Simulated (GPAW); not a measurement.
# Near-edge structure at the K K edge of K3ClO (Pm)

Aim: the near-edge shape at the K K edge of K3ClO (Pm), and what the core hole does to it.

Calculated with GPAW 26.7.0; X-ray absorption from dipole matrix elements to empty bands, plane-wave PAW LDA.

## (1) Set-up

Symmetry: Pm, No. 6, monoclinic system. The conventional cell has a = 5.144 Å, b = 5.137 Å, c = 5.147 Å, α = 90.00°, β = 90.46°, γ = 90.00°. K has 2 O at 2.57 to 2.59 Å and 7 K at 3.46 to 3.69 Å and 4 Cl at 3.54 to 3.74 Å nearest. Nearest to K lie 2 O at 2.57 Å and 4 Cl at 3.52 to 3.79 Å and 8 K at 3.53 to 3.76 Å. Nearest to K lie 2 O at 2.58 Å and 8 K at 3.46 to 3.85 Å and 4 Cl at 3.48 to 3.79 Å. Nearest to Cl lie 12 K at 3.48 to 3.79 Å. Nearest to O lie 6 K at 2.57 to 2.59 Å. Farther neighbours and most contacts between anions are not listed.

As a file:

```xyz
5
Lattice="5.1439 0.0000 0.0000 0.0000 5.1368 0.0000 -0.0410 0.0000 5.1465" Properties=species:S:1:pos:R:3 pbc="T T T"
K     2.6531    0.0000    0.1495
K    -0.0244    2.5684    4.9870
K     0.1899    0.0000    2.5744
Cl    2.5431    2.5684    2.5815
O     0.0722    0.0000    0.0006
```

## (2) Ground state of the crystal

A plain self-consistent run shows whether there is a gap, which decides the set-up of the core-hole run.

Input file scf.py:

```python
import numpy as np
from ase import Atoms
from ase.parallel import parprint, paropen
from gpaw import GPAW, PW, FermiDirac, Mixer, MixerDif, setup_paths
from gpaw.test import gen
setup_paths.insert(0, '.')
gen('K', name='nch1s', xcname='LDA', corehole=(1, 0, 0), write_xml=True)
from gpaw.mpi import world
world.barrier()

atoms = Atoms('K3ClO',
    cell=[[5.14394718, 0, 0],
     [0, 5.13676547, 0],
     [-0.0409568, 0, 5.14652504]],
    scaled_positions=[[0.51601, 0, 0.02905632],
     [0.00297589, 0.5, 0.96900341],
     [0.04090824, 0, 0.50022143],
     [0.49837712, 0.5, 0.5016102],
     [0.01403075, 0, 0.00010864]],
    pbc=True)
atoms.calc = calc = GPAW(legacy_gpaw=True, mode=PW(500, force_complex_dtype=True), xc='LDA', setups={0: 'nch1s'},
    kpts={'size': (5, 5, 5), 'gamma': True}, occupations=FermiDirac(0.05),
    charge=0, mixer=Mixer(0.1, 5, 50), maxiter=150,
    convergence={'density': 0.0001, 'eigenstates': 1e-6}, txt='scf.txt')
energy = atoms.get_potential_energy() + calc.get_reference_energy()
ef = calc.get_fermi_level()
out = dict(energy=energy, fermi=ef, forces=atoms.get_forces().tolist())
parprint(f'all-electron energy {energy:.4f} eV, Fermi level {ef:.4f} eV')
ev = np.array([[calc.get_eigenvalues(k, s) for k in range(len(calc.get_ibz_k_points()))] for s in range(calc.get_number_of_spins())])
out['homo'], out['lumo'], out['counts'] = ev[ev < ef].max(), ev[ev > ef].min(), sorted(set((ev < ef).sum((0, 2)).tolist()))
out['filled'] = (ev[:, 0] < ef).sum(1).tolist()
import json
with paropen('out.json', 'w') as f:
    json.dump(out, f)
```

Run with:

```console
OMP_NUM_THREADS=1 mpirun -n 4 gpaw python scf.py
```

Numbers of over 12 decimals in the logs are rounded to 6 here.

What it wrote:

```text
Input parameters:
  convergence: {density: 0.0001,
                eigenstates: 1e-06}
  kpts: {gamma: True,
         size: (5, 5, 5)}
  maxiter: 150
  mixer: {backend: pulay,
          beta: 0.1,
          method: separate,
          nmaxold: 5,
          weight: 50}
  mode: {ecut: 500.0,
         force_complex_dtype: True,
         name: pw}
  occupations: {fixmagmom: False,
                name: fermi-dirac,
                width: 0.05}
  setups: {0: nch1s}

Initialize ...

[... PAW data sets ...]

Reference energy: -63569.047658  # eV

Spin-paired calculation

[... convergence settings ...]
Symmetries present (total): 2
  [... symmetry matrices ...]

125 k-points: 5 x 5 x 5 Monkhorst-Pack grid
39 k-points in the irreducible part of the Brillouin zone
       k-points in crystal coordinates                weights
   0:     0.00000000    0.00000000    0.00000000          1/125
   1:     0.00000000    0.00000000    0.20000000          2/125
   2:     0.00000000    0.00000000    0.40000000          2/125
   3:     0.00000000    0.20000000    0.00000000          2/125
   4:     0.00000000    0.20000000    0.20000000          4/125
   5:     0.00000000    0.20000000    0.40000000          4/125
   6:     0.00000000    0.40000000    0.00000000          2/125
   7:     0.00000000    0.40000000    0.20000000          4/125
   8:     0.00000000    0.40000000    0.40000000          4/125
   9:     0.20000000    0.00000000   -0.40000000          2/125
          ...
  38:     0.40000000    0.40000000    0.40000000          4/125

Wave functions: Plane wave expansion
  Cutoff energy: 500.000 eV
  Number of coefficients (min, max): 3419, 3478
  Pulay-stress correction: 0.000000 eV/Ang^3 (de/decut=0.000000)
  Using FFTW library
  Wavefunction extrapolation:
    Improved wavefunction reuse through dual PAW basis

Occupation numbers: Fermi-Dirac:
  width: 0.0500  # eV

Eigensolver
   Davidson(niter=2)

Densities:
  Coarse grid: 27*27*27 grid
  Fine grid: 54*54*54 grid
  Total Charge: 0.000000

Density mixing:
  Method: separate
  Backend: pulay
  Linear mixing parameter: 0.1
  old densities: 5
  Width of damping distribution: 1.1
  Damping of long wavelength oscillations: 50

[... Hamiltonian set-up ...]
Number of atoms: 5
Number of atomic orbitals: 23
Number of bands in calculation: 23
Number of valence electrons: 40
Bands to converge: occupied

... initialized

Initializing position-dependent things.

Density initialized from atomic densities
Creating initial wave functions:
  23 bands from LCAO basis set

         K

               Cl
        K

       O     K

Atomic positions and initial magnetic moments

Positions:
   0 K      2.653138    0.000000    0.149539    ( 0.0000,  0.0000,  0.0000)
   1 K     -0.024379    2.568383    4.987000    ( 0.0000,  0.0000,  0.0000)
   2 K      0.189942    0.000000    2.574402    ( 0.0000,  0.0000,  0.0000)
   3 Cl     2.543081    2.568383    2.581549    ( 0.0000,  0.0000,  0.0000)
   4 O      0.072169    0.000000    0.000559    ( 0.0000,  0.0000,  0.0000)

Unit cell:
           periodic     x           y           z      points  spacing
  1. axis:    yes    5.143947    0.000000    0.000000    27     0.1905
  2. axis:    yes    0.000000    5.136765    0.000000    27     0.1903
  3. axis:    yes   -0.040957    0.000000    5.146525    27     0.1906

  Lengths:   5.143947   5.136765   5.146688
  Angles:   90.000000  90.455959  90.000000

Effective grid spacing dv^(1/3) = 0.1905

iter:   1   -23.232802
iter:   2   -21.127308   -0.94  -1.13
iter:   3   -19.305962   -0.62  -1.21
iter:   4   -19.382927   -1.72  -1.38
iter:   5   -19.009086   -1.30  -1.49
iter:   6   -19.195483   -1.16  -2.03
iter:   7   -19.041613   -1.47  -1.83
iter:   8   -19.015763   -2.59  -2.08
iter:   9   -19.023300   -2.65  -2.85
iter:  10   -19.018233c  -3.58  -2.52
iter:  11   -19.016117c  -3.27  -2.71
iter:  12   -19.015987c  -4.63  -3.34
iter:  13   -19.015989c  -5.64  -3.66
iter:  14   -19.015986c  -5.90  -3.72
iter:  15   -19.015994c  -5.67  -3.94
iter:  16   -19.015983c  -5.98  -3.84
iter:  17   -19.015989c  -5.85  -4.19c
iter:  18   -19.015983c  -6.25c -4.07c

Converged after 18 iterations.

Dipole moment: (-9.604741, 0.000000, 0.210987) |e|*Ang

Energy contributions relative to reference atoms: (reference = -63569.047658)

Kinetic:         -1.512352
Potential:       +5.915767
External:        +0.000000
XC:             -21.455071
Entropy (-ST):   -0.000011
Local:           -1.964322
SIC:             +0.000000
--------------------------
Free energy:    -19.015989
Extrapolated:   -19.015983

Showing only first 2 kpts
 Kpt  Band  Eigenvalues  Occupancy
  0    18      2.63823    1.99989
  0    19      2.63976    1.99989
  0    20      3.49434    0.00139
  0    21      5.54274    0.00000

  1    18      2.59494    1.99996
  1    19      2.59501    1.99996
  1    20      3.97403    0.00000
  1    21      5.78175    0.00000

Fermi level: 3.13072

Gap: 0.855 eV
Transition (v -> c):
  (s=0, k=0, n=19, [0.00, 0.00, 0.00]) -> (s=0, k=0, n=20, [0.00, 0.00, 0.00])
No difference between direct/indirect transitions

Forces in eV/Ang:
  0 K     0.00033    0.00000   -0.01683
  1 K     0.01886    0.00000    0.01715
  2 K    -0.00090    0.00000   -0.00548
  3 Cl   -0.01678    0.00000    0.00463
  4 O    -0.00755    0.00000    0.00038
Scalar-relativistic atomic LDA calculation for K (Potassium, Z=19)
Core hole in 1s state (1s occupation: 2.0)
600 radial gridpoints.
|------------------------------------------------|
|------------------------------------------------|
[... the atom generator's iteration count ...]

Energy contributions:
-------------------------
Kinetic:     +603.629459
XC:           -31.781403
Potential:  -1172.356607
-------------------------
Total:       -600.508551

state      eigenvalue         ekin         rmax
-----------------------------------------------
1s^2.0 :  -129.023652   173.465960        0.053
2s^2.0 :   -12.943555    28.374506        0.319
2p^6.0 :   -10.290743    27.445434        0.263
3s^2.0 :    -1.292727     5.171372        1.076
3p^6.0 :    -0.692304     4.089400        1.153
4s^1.0 :    -0.089213     0.396780        4.027
-----------------------------------------------
(units: Bohr and Hartree)

Generating PAW setup
Kinetic energy of the core from tauc = 570.654399
Cutoffs:
rc(s)=2.120
rc(p)=2.090
rc(d)=1.770
rc(vbar)=2.070
rc(comp)=2.090
rc(nct)=2.120

Kinetic energy of the core states: 568.353535
Charge: 0.0
Core electrons: 10.0
Valence electrons: 9.0
Pseudo-core charge: 0.000523
Shape function alpha=2.289
Pseudo-electron charge 7.262086
state    eigenvalue         norm
--------------------------------
3s(2) :    -1.292727     0.968078
4s(1) :    -0.089213     0.996153
3p(6) :    -0.692304     0.721542
*p    :     0.307696
*d    :     0.000000
--------------------------------

Diagonalizing with gridspacing h=0.050

state   all-electron     PAW
-------------------------------
3s:      -1.292727    -1.293301
3p:      -0.692304    -0.693571
*d:                    0.006385
*f:                    0.053587
-------------------------------
all-electron energy -63588.0636 eV, Fermi level 3.1307 eV
```

Wall time 17 s (4 MPI ranks of Arm Neoverse V2, shared host); peak memory 0.21 GiB; 67 s of CPU time.

The mesh shows a gap of 0.85 eV, so the hole is first treated in a charged cell, without the excited electron.

## (3) Spectrum without a core hole, K atom 1

Without a hole the spectrum is the empty density of states of the right symmetry on the absorber, weighted by matrix elements. It needs only the small cell and serves as the baseline. The data set with a hole of occupation 0 only carries the core orbital.

The absorber has 1 O at 2.57 Å and 1 O at 2.59 Å (linear, site symmetry m).

Input file xas.py:

```python
import numpy as np
from ase import Atoms
from ase.parallel import parprint, paropen
from gpaw import GPAW, PW, FermiDirac, Mixer, MixerDif, setup_paths
from gpaw.test import gen
setup_paths.insert(0, '.')
gen('K', name='nch1s', xcname='LDA', corehole=(1, 0, 0), write_xml=True)
from gpaw.mpi import world
world.barrier()

atoms = Atoms('K3ClO',
    cell=[[5.14394718, 0, 0],
     [0, 5.13676547, 0],
     [-0.0409568, 0, 5.14652504]],
    scaled_positions=[[0.51601, 0, 0.02905632],
     [0.00297589, 0.5, 0.96900341],
     [0.04090824, 0, 0.50022143],
     [0.49837712, 0.5, 0.5016102],
     [0.01403075, 0, 0.00010864]],
    pbc=True)
atoms.calc = calc = GPAW(legacy_gpaw=True, mode=PW(500, force_complex_dtype=True), xc='LDA', setups={0: 'nch1s'},
    kpts={'size': (5, 5, 5), 'gamma': True}, occupations=FermiDirac(0.02),
    charge=0, mixer=Mixer(0.1, 5, 50), maxiter=150,
    convergence={'density': 0.0001, 'eigenstates': 1e-6}, txt='scf.txt')
energy = atoms.get_potential_energy() + calc.get_reference_energy()
ef = calc.get_fermi_level()
out = dict(energy=energy, fermi=ef, forces=atoms.get_forces().tolist())
parprint(f'all-electron energy {energy:.4f} eV, Fermi level {ef:.4f} eV')
ev = np.array([[calc.get_eigenvalues(k, s) for k in range(len(calc.get_ibz_k_points()))] for s in range(calc.get_number_of_spins())])
out['homo'], out['lumo'], out['counts'] = ev[ev < ef].max(), ev[ev > ef].min(), sorted(set((ev < ef).sum((0, 2)).tolist()))
out['filled'] = (ev[:, 0] < ef).sum(1).tolist()

from ase.units import Ha
from gpaw.xas import dipole_matrix_elements
nb = int(calc.get_number_of_electrons() / 2) + 84
top, nb = nb, nb + 8 + nb // 12
nscf = calc.fixed_density(kpts={'size': (3, 3, 3), 'gamma': True}, nbands=nb,
    convergence={'bands': top, 'eigenstates': 1e-5}, maxiter=60, txt='nscf.txt')
cell = atoms.cell.array
ops = [cell.T @ U.T @ np.linalg.inv(cell.T) for U in nscf.wfs.kd.symmetry.op_scc]
filled = [20]  # bands filled in the ground state, by spin
E = np.arange(-25, 34, 0.1)
fwhm = np.interp(E, [4, 25], [0.9, 3.5])
Y, X, zero, highest = 0, 0, 1e9, 1e9
for spin in range(nscf.get_number_of_spins()):
    wfs = nscf.wfs
    A = dipole_matrix_elements(wfs.setups[0])
    eps = np.zeros((wfs.kd.nibzkpts, nb))
    d = np.zeros((3, A.shape[1], wfs.kd.nibzkpts, nb), complex)
    for kpt in wfs.kpt_u:
        if kpt.s == spin and 0 in kpt.P_ani:
            eps[kpt.k] = kpt.eps_n * Ha
            d[:, :, kpt.k] = (kpt.weight * wfs.nspins / 2) ** 0.5 * np.inner(A, kpt.P_ani[0])
    world.sum(eps)
    world.sum(d)
    T = np.einsum('amkn,bmkn->abkn', d, d.conj()).real
    T = sum(np.einsum('ai,ijkn,bj->abkn', R, T, R) for R in ops) / len(ops)
    empty = np.ones_like(eps, bool) & (np.arange(nb) >= filled[spin])
    zero, highest = min(zero, eps[empty].min()), min(highest, eps[:, top - 1].min())
    lines = [(eps, T, empty)] if spin == 0 else lines + [(eps, T, empty)]
for eps, T, empty in lines:
    f = np.einsum('aakn->akn', T).reshape(3, -1)
    x = eps.ravel() - zero
    w = np.interp(x, E, fwhm) / 2.35482
    g = np.exp(-0.5 * ((E[:, None] - x) / w) ** 2) / (w * (2 * np.pi) ** 0.5)
    Y = Y + (f * empty.ravel()) @ g.T
    X = X + (f * ~empty.ravel()) @ g.T
out.update(E=E.round(2).tolist(), xas=Y.tolist(), xes=X.tolist(), zero=zero, valid=highest - zero, nk=len(eps), nb=nb)
for i in range(0, len(E), 10):
    parprint(f'{E[i]:7.2f}', *(f'{v:10.3e}' for v in Y[:, i]))
import json
with paropen('out.json', 'w') as f:
    json.dump(out, f)
```

Run with:

```console
OMP_NUM_THREADS=1 mpirun -n 4 gpaw python xas.py
```

What it wrote:

```text
Input parameters:
  convergence: {density: 0.0001,
                eigenstates: 1e-06}
  kpts: {gamma: True,
         size: (5, 5, 5)}
  maxiter: 150
  mixer: {backend: pulay,
          beta: 0.1,
          method: separate,
          nmaxold: 5,
          weight: 50}
  mode: {ecut: 500.0,
         force_complex_dtype: True,
         name: pw}
  occupations: {fixmagmom: False,
                name: fermi-dirac,
[...]
*p    :     0.307696
*d    :     0.000000
--------------------------------

Diagonalizing with gridspacing h=0.050

state   all-electron     PAW
-------------------------------
3s:      -1.292727    -1.293301
3p:      -0.692304    -0.693571
*d:                    0.006385
*f:                    0.053587
-------------------------------
all-electron energy -63588.0636 eV, Fermi level 3.1124 eV
[...]
32.00  1.088e-06  1.238e-06  1.360e-06
  33.00  8.768e-07  1.103e-06  1.183e-06
[key lines of the parts left out:]
Converged after 19 iterations.
Dipole moment: (-9.604710, 0.000000, 0.210982) |e|*Ang
Free energy:    -19.015988
Fermi level: 3.11236
```

It took 35 s on 4 MPI ranks; peak memory 0.26 GiB; 2.3 min of CPU time.

The K K spectrum, K atom 1, no core hole (energy from the lowest empty level; intensity scaled to a mean of 1 over the first 20 eV; polarised curves are means over the symmetry-equivalent atoms):

| E (eV) | isotropic | ε ∥ x | ε ∥ y | ε ∥ z |
| --- | --- | --- | --- | --- |
| -2.0 | 0.00 | 0.00 | 0.00 | 0.00 |
| -1.5 | 0.00 | 0.00 | 0.00 | 0.00 |
| -1.0 | 0.00 | 0.00 | 0.00 | 0.00 |
| -0.5 | 0.00 | 0.00 | 0.00 | 0.00 |
| 0.0 | 0.00 | 0.00 | 0.00 | 0.00 |
| 0.5 | 0.02 | 0.01 | 0.03 | 0.03 |
| 1.0 | 0.10 | 0.04 | 0.12 | 0.12 |
| 1.5 | 0.22 | 0.09 | 0.29 | 0.29 |
| 2.0 | 0.39 | 0.15 | 0.51 | 0.51 |
| 2.5 | 0.44 | 0.14 | 0.59 | 0.60 |
| 3.0 | 0.63 | 0.14 | 0.86 | 0.88 |
| 3.5 | 0.74 | 0.20 | 1.03 | 0.98 |
| 4.0 | 1.35 | 0.43 | 1.86 | 1.77 |
| 4.5 | 1.73 | 0.62 | 2.24 | 2.33 |
| 5.0 | 1.28 | 0.65 | 1.52 | 1.65 |
| 5.5 | 1.23 | 0.98 | 1.31 | 1.38 |
| 6.0 | 1.22 | 1.28 | 1.20 | 1.18 |
| 6.5 | 0.90 | 0.99 | 0.87 | 0.85 |
| 7.0 | 0.61 | 0.59 | 0.62 | 0.63 |
| 7.5 | 0.55 | 0.51 | 0.58 | 0.56 |
| 8.0 | 0.64 | 0.48 | 0.74 | 0.71 |
| 8.5 | 0.72 | 0.37 | 0.92 | 0.89 |
| 9.0 | 0.69 | 0.23 | 0.92 | 0.91 |
| 9.5 | 0.65 | 0.14 | 0.90 | 0.90 |
| 10.0 | 0.67 | 0.14 | 0.94 | 0.94 |
| 10.5 | 0.71 | 0.22 | 0.96 | 0.94 |
| 11.0 | 0.72 | 0.39 | 0.89 | 0.88 |
| 11.5 | 0.74 | 0.65 | 0.77 | 0.79 |
| 12.0 | 0.83 | 1.00 | 0.74 | 0.76 |
| 12.5 | 1.02 | 1.38 | 0.85 | 0.83 |
| 13.0 | 1.24 | 1.68 | 1.03 | 1.00 |
| 13.5 | 1.44 | 1.86 | 1.23 | 1.22 |
| 14.0 | 1.61 | 1.98 | 1.42 | 1.43 |
| 14.5 | 1.74 | 2.11 | 1.56 | 1.56 |
| 15.0 | 1.82 | 2.23 | 1.63 | 1.60 |
| 15.5 | 1.86 | 2.27 | 1.67 | 1.63 |
| 16.0 | 1.85 | 2.19 | 1.70 | 1.66 |
| 16.5 | 1.80 | 2.04 | 1.70 | 1.66 |
| 17.0 | 1.67 | 1.84 | 1.61 | 1.57 |
| 17.5 | 1.47 | 1.60 | 1.41 | 1.39 |
| 18.0 | 1.23 | 1.35 | 1.16 | 1.17 |
| 18.5 | 1.02 | 1.14 | 0.95 | 0.98 |
| 19.0 | 0.92 | 1.04 | 0.82 | 0.88 |
| 19.5 | 0.93 | 1.09 | 0.82 | 0.88 |
| 20.0 | 1.03 | 1.24 | 0.89 | 0.96 |
| 20.5 | 1.14 | 1.39 | 0.98 | 1.04 |
| 21.0 | 1.19 | 1.47 | 1.02 | 1.08 |
| 21.5 | 1.15 | 1.44 | 0.98 | 1.03 |
| 22.0 | 1.04 | 1.31 | 0.89 | 0.93 |
| 22.5 | 0.93 | 1.15 | 0.80 | 0.84 |
| 23.0 | 0.86 | 1.00 | 0.78 | 0.80 |
| 23.5 | 0.86 | 0.90 | 0.83 | 0.84 |
| 24.0 | 0.91 | 0.85 | 0.94 | 0.95 |
| 24.5 | 1.00 | 0.84 | 1.09 | 1.07 |
| 25.0 | 1.09 | 0.85 | 1.23 | 1.19 |
| 25.5 | 1.16 | 0.88 | 1.34 | 1.28 |
| 26.0 | 1.21 | 0.91 | 1.39 | 1.31 |
| 26.5 | 1.22 | 0.95 | 1.39 | 1.31 |
| 27.0 | 1.21 | 0.99 | 1.36 | 1.27 |
| 27.5 | 1.19 | 1.04 | 1.32 | 1.23 |
| 28.0 | 1.19 | 1.09 | 1.29 | 1.20 |
| 28.5 | 1.21 | 1.14 | 1.28 | 1.21 |
| 29.0 | 1.25 | 1.20 | 1.30 | 1.25 |
| 29.5 | 1.30 | 1.26 | 1.33 | 1.30 |
| 30.0 | 1.33 | 1.30 | 1.35 | 1.36 |
| 30.5 | 1.35 | 1.30 | 1.34 | 1.39 |
| 31.0 | 1.32 | 1.25 | 1.31 | 1.40 |

Main maxima below 30 eV (height): 4.4 eV (1.77), 5.8 eV (1.26), 8.6 eV (0.72), 15.7 eV (1.86) and 21.0 eV (1.19). A K edge sees empty p states on the absorber.

The same matrix elements for filled bands give the K K emission of K atom 1 (ground-state approximation; energy from the lowest empty level, largest value 1):

| E (eV) | emission |
| --- | --- |
| -24.00 | 0.00 |
| -23.25 | 0.00 |
| -22.50 | 0.00 |
| -21.75 | 0.00 |
| -21.00 | 0.00 |
| -20.25 | 0.00 |
| -19.50 | 0.00 |
| -18.75 | 0.00 |
| -18.00 | 0.00 |
| -17.25 | 0.00 |
| -16.50 | 0.01 |
| -15.75 | 0.03 |
| -15.00 | 0.18 |
| -14.25 | 0.98 |
| -13.50 | 0.42 |
| -12.75 | 0.05 |
| -12.00 | 0.00 |
| -11.25 | 0.00 |
| -10.50 | 0.00 |
| -9.75 | 0.00 |
| -9.00 | 0.00 |
| -8.25 | 0.00 |
| -7.50 | 0.00 |
| -6.75 | 0.00 |
| -6.00 | 0.00 |
| -5.25 | 0.00 |
| -4.50 | 0.00 |
| -3.75 | 0.00 |
| -3.00 | 0.00 |
| -2.25 | 0.00 |
| -1.50 | 0.01 |
| -0.75 | 0.01 |
| 0.00 | 0.00 |
| 0.75 | 0.00 |
| 1.50 | 0.00 |
| 2.25 | 0.00 |
| 3.00 | 0.00 |

Emission maxima: -14.2 eV (1.00).

(Part 1 of 5 ends here.)

[Banner, clock and machine lines of the logs are left out without a mark of their own.]

[Logs are printed without paths, hosts, clocks, repeated set-up lines and the standing remarks that a program may print on its own settings, such as how far it seeks lower states.]

[Hosts, paths, dates, database ids (printed as entryN), source tags and the programs' standing remarks are cut or masked in the printed files.]

[Lists of maxima count a maximum above −3 eV only where it reaches 4 % of the highest in the window and stands out from its surroundings by 2 % of it (1.5 % where it reaches 55 %); shoulders and weaker maxima are passed over, and of the rest the first, up to two pre-edge ones and the few strongest are named.]
